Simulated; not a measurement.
# Scatterers in a Cd chain started as a zigzag, part 2 of 3

Which defect blocks the current most, and in which spin?

DFT PBE, plane waves, PAW; relaxation of a chain's period (the session's first sound run).

So far. Step 2 (Relaxation of atoms and period): The cell's length comes to 6.174 Å with no moment. That is +28 % against the start, more than a small adjustment.

### 3. Bands of the perfect wire

This step: DFT PBE, plane waves, PAW; channels and complex bands of a perfect chain.

At the relaxed period the Bloch states of the perfect chain are found at each energy: those that move forward count the open channels, and those that decay describe how a disturbance dies away inside the wire itself. An energy step of 0.035 eV is under the 0.039 eV that the program asks for its thermal average at 300 K.

File input.yaml:

```yaml
crystal:
  lattice:
    - [9.0, 0.0, 0.0]
    - [0.0, 7.5, 0.0]
    - [0.0, 0.0, 6.1743859758]
  atoms:
    - { symbol: Cd, position: [0.451387441, 0.5, 0.0] }
    - { symbol: Cd, position: [0.548612559, 0.5, 0.5] }
kpoints:
  mp_grid: { grid: [1, 1, 13] }
scf:
  occupations: { method: fermi_dirac, width: 0.05 }
hamiltonian:
  xc: pbe
output:
  transmission:
    e_range: [-2, 2]
    de: 0.035
    kmesh: [1, 1]
    reduced_basis: true
    leads: [[0, 0]]
```

Command:

```bash
> dft run input.yaml --threads 4 --pin off --max-ram 8192MiB --backend cpu --events-out ev --progress --plain --runs-dir out
```

Numbers of over 12 decimals in the logs are rounded to 6 here.

What it wrote:

```text
[...]
Crystal: 2 atoms, lattice volume = 416.771 Å³
Basis set: ecut = 420 eV, 8147 PW (Γ)
Bands: 24, of which v1, the nominal top of the filled ones, is band 20 counted from 1 (19 counted from 0)
Symmetry: 8 space group operations
[...]
k-points: 7 of 13
[...]
SCF iter   1: F=—  HF=-16507.630682 eV  |F-HF|=—  |Δ(HF+E_count)|=         —  Δρ=6.42e-4  dr2=4.46e-3  ethr=1.77e-3  ⟨swp⟩=7.4  Hψ=762  notcnv=0
[...]
SCF iter   7: F=-16507.632855 eV  HF=-16507.632855 eV  |F-HF|=9.39e-10  |Δ(HF+E_count)|=   2.70e-8  Δρ=4.59e-7  dr2=1.04e-9  ethr=2.50e-10  ⟨swp⟩=5.9  Hψ=487  notcnv=0
SCF 1 converged in 7 iterations: F = -16507.632855 eV  dr2 = 1.04e-9
[...]
transmission: 8 of 48 steps passed
transmission: 16 of 48 steps passed
[...]
transmission: 48 of 48 steps passed
Second SCF, for the conductance: iteration 1, dr2 2.088e-9 eV
Second SCF, for the conductance: iteration 2, dr2 5.537e-10 eV
Second SCF, for the conductance: iteration 3, dr2 1.281e-10 eV
transmission: 8 of 48 steps passed
transmission: 16 of 48 steps passed
[...]
transmission: 48 of 48 steps passed
SCF converged after 7 iterations
Free energy (F): -16507.632855 eV
[...]
Internal energy: -16507.632854 eV  (E = F + TS)
E sigma→0 (E₀):  -16507.632855 eV
Entropy (-TS):   -0.000001 eV (-0.000 meV/atom)
Fermi energy:    -1.229923 eV
[...]
--- Band table (eV; the first three rows and the last of 7) ---
  k-point 0: bands = [... 16 lower, -9.7656, -9.6914, -5.2150, -1.8673, -0.5509, -0.0944, 0.2595, 1.1308]
  k-point 1: bands = [... 16 lower, -9.7692, -9.6863, -5.1927, -2.0437, -0.5239, -0.0685, 0.4850, 1.1487]
  k-point 2: bands = [... 16 lower, -9.7795, -9.6759, -5.1255, -2.4353, -0.4466, 0.0088, 1.0264, 1.1979]
  k-point 6: bands = [... 16 lower, -9.7326, -9.7010, -4.3852, -4.0769, 0.3312, 0.6258, 0.8013, 1.1049]
--- Transmission ---
  basis      : 595 plane waves across, 8 finite elements along
  points     : 1, standing for a mesh of 1 x 1
  filling    : by a second SCF (3 iterations) under fermi_dirac of width 0.025852 eV on a mesh of 1 x 1 x 31, whose Fermi level is -1.221751 eV
  energies   : 115 from -2.000000 to 1.990000 eV about the Fermi level, 0.035000 eV apart; the leads are filled to 0.000000 eV, and channels, transmission and decay are at -0.005000 eV
  crystal 0  : Cd2, at the sites [0, 0], period 6.1744 Å: whole cells are its period
    offset         : up to 0.0000 Å between an atom of the period and one for which it stands
    filled         : 0.1 meV over the level at which it is neutral
    channels       : 0.000000e0 a spin
    conductance    : 2.2569e3 S/m² at 300 K; may be off by some 0.4 % by where its bands' edges are placed, 0.1 % from the distance to neutral
    slowest decay  : 0.1133 /Å at (0.0000, 0.0000)
```

Elapsed: 43 s, on 4 threads of Arm Neoverse V2, shared host; peak memory 0.7 GiB.

This step gave:

* channels at the energy nearest the Fermi level, one spin: 0
* conductance of the lead as this run defines it: 1.97e-11 G₀
* slowest decay in the lead at the energy nearest the Fermi level: 0.1133 Å⁻¹
* band gap: 1.316 eV

Table of open channels of the lead, one spin by energy, zero at the Fermi level:

```
energy (eV)  open channels of the lead, one spin
      -2.00                                    1
      -1.90                                    1
      -1.79                                    1
      -1.69                                    1
      -1.58                                    1
      -1.48                                    1
      -1.37                                    1
      -1.23                                    1
      -1.12                                    1
      -1.02                                    1
      -0.92                                    1
      -0.81                                    1
      -0.70                                    1
      -0.60                                    0
      -0.49                                    0
      -0.39                                    0
      -0.28                                    0
      -0.18                                    0
      -0.07                                    0
      -0.01                                    0
       0.07                                    0
       0.17                                    0
       0.28                                    0
       0.38                                    0
       0.48                                    0
       0.59                                    0
       0.69                                    1
       0.80                                    1
       0.91                                    1
       1.01                                    1
       1.11                                    1
       1.22                                    2
       1.36                                    2
       1.47                                    2
       1.57                                    3
       1.68                                    3
       1.78                                    3
       1.89                                    3
       1.99                                    3
```

The slowest values at each energy, most degenerate partners merged, listed up to 1.5 1/Å. Im kz of the slowest decaying states against energy, zero at the Fermi level:

```
energy (eV)  decay 1 (Å⁻¹)  decay 2 (Å⁻¹)  decay 3 (Å⁻¹)  decay 4 (Å⁻¹)
     -2.000          0.787          0.799           1.10           1.23
     -1.790          0.756          0.777           1.08           1.20
     -1.615          0.729          0.757           1.05           1.18
     -1.405          0.696          0.731           1.02           1.16
     -1.195          0.661          0.704          0.994           1.13
     -0.985          0.624          0.675          0.964           1.11
     -0.810          0.591          0.649          0.938           1.09
     -0.600         0.0372          0.549          0.616          0.906
     -0.390         0.0824          0.503          0.580          0.873
     -0.215          0.101          0.460          0.547          0.845
     -0.005          0.113          0.404          0.505          0.810
      0.205          0.119          0.337          0.458          0.773
      0.415          0.119          0.252          0.404          0.735
      0.590          0.109          0.152          0.352          0.701
      0.800          0.113          0.276          0.659          0.862
      1.010         0.0984          0.166          0.614          0.828
      1.185         0.0812          0.573          0.799           1.01
      1.395         0.0458          0.521          0.762          0.979
      1.605          0.462          0.724          0.950          0.981
      1.815          0.395          0.684          0.920          0.951
```

By hand: a barrier of this wire, of length L, would pass T ∝ exp(−2κL) at this energy; with κ = 0.113 Å⁻¹ one decade takes ln 10 / (2κ) = 10.2 Å.

At the computed energy nearest the Fermi level there are 0 channels a spin, and the thermal average gives 2.0e-11 G₀; the gap is 1.32 eV.

### 4. Relaxing the junction

This step: DFT PBE, plane waves, PAW; relaxation of a junction in a chain, ends held.

System of this step: Cd chain started as a zigzag, one Cd replaced by Ti. The cell holds 14 atoms: 13 Cd and 1 Ti. Its edges and angles: a = 9.000 Å, b = 7.500 Å, c = 43.221 Å, α = 90.0°, β = 90.0°, γ = 90.0°. Regions: held atoms, 12 atoms (12 Cd); free atoms, 2 atoms (1 Ti and 1 Cd). Vacuum lies along a and b. The structure's axis is c.

2 atoms at the defect are free to relax, while 12 stay where the perfect chain has them, so that the ends still repeat as a lead.

File input.yaml:

```yaml
crystal:
  lattice:
    - [9.0, 0.0, 0.0]
    - [0.0, 7.5, 0.0]
    - [0.0, 0.0, 43.2207018304]
  atoms:
    - { symbol: Cd, position: [0.451387441, 0.5, 0.0] }
    - { symbol: Cd, position: [0.548612559, 0.5, 0.071428571] }
    - { symbol: Cd, position: [0.451387441, 0.5, 0.142857143] }
    - { symbol: Cd, position: [0.548612559, 0.5, 0.214285714] }
    - { symbol: Cd, position: [0.451387441, 0.5, 0.285714286] }
    - { symbol: Cd, position: [0.548612559, 0.5, 0.357142857] }
    - { symbol: Ti, position: [0.451387441, 0.5, 0.428571429], spin: 2.0 }
    - { symbol: Cd, position: [0.548612559, 0.5, 0.5] }
    - { symbol: Cd, position: [0.451387441, 0.5, 0.571428571] }
    - { symbol: Cd, position: [0.548612559, 0.5, 0.642857143] }
    - { symbol: Cd, position: [0.451387441, 0.5, 0.714285714] }
    - { symbol: Cd, position: [0.548612559, 0.5, 0.785714286] }
    - { symbol: Cd, position: [0.451387441, 0.5, 0.857142857] }
    - { symbol: Cd, position: [0.548612559, 0.5, 0.928571429] }
magnetization:
  spin_polarized: true
kpoints:
  mp_grid: { grid: [1, 1, 2] }
scf:
  occupations: { method: fermi_dirac, width: 0.05 }
hamiltonian:
  xc: pbe
relax:
  constraints: [{ sites: [0, 1, 2, 3, 4, 5, 8, 9, 10, 11, 12, 13] }]
  f_tol: 0.03
  max_steps: 40
```

What it wrote:

```text
Warning: crystal.symmetry: narrowed to the stabiliser of the relax constraints — unitary ops 4 → 2; lowered at sites 5, 7 (the operations that carried what is held of a site onto what its image site leaves free; the constrained walk keeps no symmetry that its constraints do not admit)
[...]
Crystal: 14 atoms, lattice volume = 2917.397 Å³
Basis set: ecut = 420 eV, 57079 PW (Γ), exchange–correlation on 128×108×600 points (8 copies of the dense FFT grid, shifted against one another)
Bands: 165, of which v1, the nominal top of the filled ones, is band 136 counted from 1 (135 counted from 0)
Symmetry: 2 space group operations
k-points: 2
[...]
Starting moments: Σ|m| = 2 μB on 1 of 14 sites
[...]
SCF iter   1: F=—  HF=-109794.273450 eV  |F-HF|=—  |Δ(HF+E_count)|=         —  Δρ=5.88e-3 (↑5.88e-3 ↓1.71e-3)  dr2=3.43e0  dr2_m=2.08e-1  M=2.787 μB ∫|m|=2.814 μB  β_m=0.30  ethr=1.23e-3  ⟨swp⟩=3.2  Hψ=3210  notcnv=0
[...]
spin=Collinear: LDOS preconditioning applied to the charge; magnetization (m = ρ↑ − ρ↓) channel mixes plain (no charge-response kernel on spin).
SCF iter   2: F=—  HF=-109794.412589 eV  |F-HF|=—  |Δ(HF+E_count)|=   1.39e-1  Δρ=4.83e-3 (↑4.83e-3 ↓1.24e-3)  dr2=1.91e0  dr2_m=1.41e-1  M=2.906 μB ∫|m|=2.917 μB  β_m=0.64  ethr=1.23e-3  ⟨swp⟩=3.2  Hψ=860  notcnv=0
[...]
SCF iter  14: F=-109794.952879 eV  HF=-109794.952879 eV  |F-HF|=1.87e-7  |Δ(HF+E_count)|=   4.48e-7  Δρ=1.68e-6 (↑1.68e-6 ↓1.46e-6)  dr2=3.69e-7  dr2_m=7.71e-9  M=3.812 μB ∫|m|=3.899 μB  ethr=8.86e-10  ⟨swp⟩=1.0  Hψ=1676  notcnv=0
SCF 1 converged in 14 iterations: F = -109794.952879 eV  dr2 = 3.69e-7
[...]
relax step   1: F+E_penalty+E_count = -109794.95287873 eV  Δ(F+E_penalty+E_count) = +0.000e0 eV  max|allowed force component| = 2.785e-1 eV/Å  Δτ_max = 0.0000 Å  (14 SCF iters, dr2 threshold 2.25e-5 eV, accepted)
[...]
SCF iter  18: F=-109795.016650 eV  HF=-109795.016649 eV  |F-HF|=2.86e-7  |Δ(HF+E_count)|=   2.18e-6  Δρ=3.15e-6 (↑3.15e-6 ↓1.21e-6)  dr2=2.90e-7  dr2_m=8.70e-8  M=3.833 μB ∫|m|=3.918 μB  ethr=1.92e-10  ⟨swp⟩=1.0  Hψ=2016  notcnv=0
SCF 2 converged in 18 iterations: F = -109795.016650 eV  dr2 = 2.90e-7
[...]
relax step   2: F+E_penalty+E_count = -109795.01664953 eV  Δ(F+E_penalty+E_count) = -6.377e-2 eV  max|allowed force component| = 2.246e-1 eV/Å  Δτ_max = 0.1512 Å  (18 SCF iters, dr2 threshold 4.85e-6 eV, accepted)
SCF iter   1: F=—  HF=-109794.787827 eV  |F-HF|=—  |Δ(HF+E_count)|=         —  Δρ=4.11e-3 (↑4.11e-3 ↓1.23e-3)  dr2=1.32e-1  dr2_m=1.32e-1  M=3.851 μB ∫|m|=3.932 μB  β_m=0.30  ethr=6.22e-4  ⟨swp⟩=7.0  Hψ=1998  notcnv=0  defer=28
[...]
SCF iter  14: F=-109795.086089 eV  HF=-109795.086089 eV  |F-HF|=1.85e-7  |Δ(HF+E_count)|=   9.05e-7  Δρ=3.62e-6 (↑3.62e-6 ↓1.00e-6)  dr2=5.30e-7  dr2_m=8.63e-8  M=3.850 μB ∫|m|=3.931 μB  ethr=6.68e-10  ⟨swp⟩=2.0  Hψ=1748  notcnv=0
SCF 3 converged in 14 iterations: F = -109795.086089 eV  dr2 = 5.30e-7
relax step   3: F+E_penalty+E_count = -109795.08608886 eV  Δ(F+E_penalty+E_count) = -6.944e-2 eV  max|allowed force component| = 1.417e-1 eV/Å  Δτ_max = 0.1948 Å  (14 SCF iters, dr2 threshold 3.15e-6 eV, accepted)
[...]
relax step   4: F+E_penalty+E_count = -109795.11970010 eV  Δ(F+E_penalty+E_count) = -3.361e-2 eV  max|allowed force component| = 6.440e-2 eV/Å  Δτ_max = 0.1952 Å  (15 SCF iters, dr2 threshold 8.00e-6 eV, accepted)
[...]
relax step   5: F+E_penalty+E_count = -109795.13031471 eV  Δ(F+E_penalty+E_count) = -1.061e-2 eV  max|allowed force component| = 1.572e-2 eV/Å  Δτ_max = 0.1416 Å  (18 SCF iters, accepted)
SCF iter   1: F=—  HF=-109795.115614 eV  |F-HF|=—  |Δ(HF+E_count)|=         —  Δρ=9.99e-4 (↑9.99e-4 ↓2.98e-4)  dr2=7.42e-3  dr2_m=7.90e-3  M=3.843 μB ∫|m|=3.920 μB  β_m=0.65  ethr=2.33e-5  ⟨swp⟩=6.0  Hψ=1664  notcnv=0  defer=34
[...]
SCF iter  16: F=-109795.130812 eV  HF=-109795.130812 eV  |F-HF|=2.71e-8  |Δ(HF+E_count)|=   1.15e-8  Δρ=5.69e-7 (↑5.69e-7 ↓1.03e-7)  dr2=3.11e-8  dr2_m=2.21e-9  M=3.847 μB ∫|m|=3.923 μB  ethr=3.68e-11  ⟨swp⟩=2.2  Hψ=1677  notcnv=0
SCF 6 converged in 16 iterations: F = -109795.130812 eV  dr2 = 3.11e-8
relax step   6: F+E_penalty+E_count = -109795.13081216 eV  Δ(F+E_penalty+E_count) = -4.975e-4 eV  max|allowed force component| = 6.039e-3 eV/Å  Δτ_max = 0.0445 Å  (16 SCF iters, accepted)
SCF converged after 16 iterations
Magnetization: 3.8466 μB (137.9233 up, 134.0767 down)
Absolute magnetization: 3.9323 μB (∫|ρ↑−ρ↓|, with the PAW one-centre terms)
[...]
Per-site moments (μB) at R_I (Å): [(0.00136579, 1.323632), (0.00251305, 1.323632), (0.00519836, 1.323632), (0.010674, 1.323632), (0.020983, 1.323632), (0.052104, 1.236561), (2.279836, 1.236561), (0.050866, 1.239992), (0.018381, 1.323632), (0.011584, 1.323632), (0.00608466, 1.323632), (0.00297726, 1.323632), (0.00154943, 1.323632), (0.00109966, 1.323632)]
Free energy (F): -109795.130812 eV
[...]
Internal energy: -109795.100156 eV  (E = F + TS)
E sigma→0 (E₀):  -109795.115484 eV
Entropy (-TS):   -0.030656 eV (-2.190 meV/atom)
Fermi energy:    -1.030759 eV
[...]
--- Forces (eV/Å), atoms counted from 1 ---
  atom   1  Cd     0.00969434     0.00000000     0.00092439
  atom   2  Cd    -0.01259639     0.00000000     0.00277574
  atom   3  Cd     0.02025767     0.00000000     0.00669279
  atom   4  Cd    -0.04061353     0.00000000     0.01905452
  atom   5  Cd     0.09400559     0.00000000     0.09505741
  atom   6  Cd    -0.09285652     0.00000000     0.06271416
  atom   7  Ti    -0.00055596     0.00000000     0.00603858
  atom   8  Cd     0.00110056     0.00000000    -0.00363692
  atom   9  Cd     0.04884316     0.00000000    -0.16078168
  atom  10  Cd    -0.03599552     0.00000000    -0.01712119
  atom  11  Cd     0.02127339     0.00000000    -0.00642679
  atom  12  Cd    -0.01373468     0.00000000    -0.00347804
  atom  13  Cd     0.01028851     0.00000000    -0.00153796
  atom  14  Cd    -0.00911060     0.00000000    -0.00026124
  max |Σ_I F_I| component: 1.38e-5 eV/Å
--- Relaxed structure (6 steps of the walk, 6 accepted, 0 SCFs on fresh bases) ---
  F+E_penalty+E_count = -109795.13081216 eV   max|allowed force component| = 6.039e-3 eV/Å
  atoms:
    - { symbol: Cd, position: [0.451387441, 0.5, 7.142855156556342e-11] }
    - { symbol: Cd, position: [0.548612559, 0.5, 0.071429] }
    - { symbol: Cd, position: [0.451387441, 0.5, 0.142857] }
    - { symbol: Cd, position: [0.548612559, 0.5, 0.214286] }
    - { symbol: Cd, position: [0.451387441, 0.5, 0.285714] }
    - { symbol: Cd, position: [0.548612559, 0.5, 0.357143] }
    - { symbol: Ti, position: [0.530029, 0.5, 0.426393] }
    - { symbol: Cd, position: [0.488174, 0.5, 0.495396] }
    - { symbol: Cd, position: [0.451387441, 0.5, 0.571429] }
    - { symbol: Cd, position: [0.548612559, 0.5, 0.642857] }
    - { symbol: Cd, position: [0.451387441, 0.5, 0.714286] }
    - { symbol: Cd, position: [0.548612559, 0.5, 0.785714] }
    - { symbol: Cd, position: [0.451387441, 0.5, 0.857143] }
    - { symbol: Cd, position: [0.548612559, 0.5, 0.928571] }
```

Run time: 5 min. Hardware: 4 threads; peak memory 6.6 GiB.

The steps of the relaxation:

```
step  energy less that of the first step (eV)  largest force component (eV/Å)
   1                                   0.0000                          0.2785
   2                                  -0.0638                          0.2246
   3                                  -0.1332                          0.1417
   4                                  -0.1668                          0.0644
   5                                  -0.1774                          0.0157
   6                                  -0.1779                          0.0060
```

The atoms that moved most (Å):

```
atom      dx     dy      dz  length
 Ti7   0.708  0.000  -0.094   0.714
 Cd8  -0.544  0.000  -0.199   0.579
```

This step gave:

```
energy at zero smearing : -109795.1155 eV
total moment            : 3.847 μB
absolute moment         : 3.932 μB
```

Site moment by atom:

```
atom  site moment (μB)
 Cd1              0.00
 Cd2              0.00
 Cd3              0.01
 Cd4              0.01
 Cd5              0.02
 Cd6              0.05
 Ti7              2.28
 Cd8              0.05
 Cd9              0.02
Cd10              0.01
Cd11              0.01
Cd12              0.00
Cd13              0.00
Cd14              0.00
```

The largest force component on a free atom ends at 0.006 eV/Å, under the limit of 0.03. Ti ends nearest to Cd at 3.00 Å and Cd at 3.01 Å; its sphere holds +2.28 μB. 1 atom of the wire itself, hydrogen apart, moved by over 0.45 Å, up to 0.58 Å.

(Continued in part 3 of 3.)

[Logs are printed without paths, hosts, clocks, repeated set-up lines and the standing remarks that a program may print on its own settings, such as how far it seeks lower states.]

[Hosts, paths, dates, database ids (printed as entryN), source tags and the programs' standing remarks are cut or masked in the printed files.]
